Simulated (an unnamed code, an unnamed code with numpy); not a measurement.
# AlIn3As4 (ordered alloy, x = 0.75, cubic ordering, run in its primitive cell, cell built by hand): Seebeck coefficient, 600 K against p-type doping, fitted and tested on a withheld row

The structure was built from a prototype and need not be the compound's stable phase.

System: AlIn3As4 (ordered alloy, x = 0.75, cubic ordering, run in its primitive cell, cell built by hand), 3 In, 1 Al and 4 As in the cell, space group P-43m. Cell as run: a = 5.993, b = 5.993, c = 5.993 Å, angles 90.0, 90.0, 90.0°, 8 atoms.

Method: DFT r2SCAN, scalar-relativistic, plane waves, PAW; PAW set soft_1 (unnamed code). Settings shared by all rows: cutoff 500 eV. The valence top is 3-fold degenerate, so holes have several branches whose masses depend on direction. Spin–orbit coupling, left out here, would split a branch off, which lowers the hole density of states and the p-type Seebeck coefficient. Semilocal functionals usually give gaps that are too small, and light masses that are too light along with them. Spin–orbit coupling is left out, which can shift and split bands of the heavier elements.

Boltzmann transport in rigid bands with a constant relaxation time, without phonon drag. Mean of the diagonal.

Results; the value marked ? is withheld:

```
p-type doping (cm⁻³)  Seebeck coefficient, 600 K (μV/K)
            1.000e17                              580.8
            1.000e18                              655.5
            3.000e18                              564.1
            1.000e19                              461.0
            3.000e19                                  ?
            1.000e20                              266.9
            3.000e20                              183.0
            1.000e21                              110.5
```

Fit the rows given and predict the Seebeck coefficient, 600 K at p-type doping = 3.000e19 cm⁻³.

**Law.** For a non-degenerate semiconductor the Seebeck coefficient moves by (k/e) ln 10 = 198 μV/K for each decade of carriers, a straight line in log10 n. Only rows with |S| over 200 μV/K (a picked bound, near the onset of degeneracy) and past any maximum of |S| are used. In symbols, S = c0 + c1 log10 n, with Seebeck coefficient, 600 K in μV/K.

**Fit.** Least squares on 3 rows: the means are 19.159 for log10 n and 430.667 for the value; the sums about the means are Sxx = 1.19769 and Sxy = -233.552. So c1 = Sxy/Sxx = -195.003 and c0 = 430.667 − c1 × 19.159 = 4166.73.

```
p-type doping (cm⁻³)  log10 n  computed     fit  computed − fit
            3.000e18   18.477     564.1  563.66            0.44
            1.000e19       19     461.0  461.67           -0.67
            1.000e20       20     266.9  266.67            0.23
```

The slope is -195 μV/K a decade, 98 % of the non-degenerate 198.

**Prediction.** At p-type doping = 3.000e19 cm⁻³, log10 n = 19.477, so the law predicts 368.66 μV/K. The computed value is 367.3 μV/K, 1.36 below the prediction (0.4 % of it). The row lies between fitted rows, so this is an interpolation.

Measured cost of this study's runs, whether or not they are used above (unnamed code, r2SCAN, AlIn3As4, 8 atoms, k-mesh 4×4×4, cutoff 500 eV), all on 4 threads of Intel Xeon at 2.70GHz, shared host:

| run | dense mesh | runs | wall time |
| --- | --- | --- | --- |
| SCF | – | 1 | 6.9 s |
| cell relaxation | – | 3 | 26 to 33 s each |
| SCF, dense-mesh levels and bands, from a saved state | 8×8×8 | 1 | 29 s |
| SCF and states at listed k-points, from a saved state | – | 1 | 76 s |

Each time is that of one step. Some steps read the files of earlier runs, which need not all be listed here.

[Launcher and loader lines and one remark on files are left out of these logs.]

[Logs are printed without paths, hosts, clocks, repeated set-up lines and the standing remarks that a program may print on its own settings, such as how far it seeks lower states.]

[Hosts, paths, dates, database ids (printed as entryN), source tags and the programs' standing remarks are cut or masked in the printed files.]
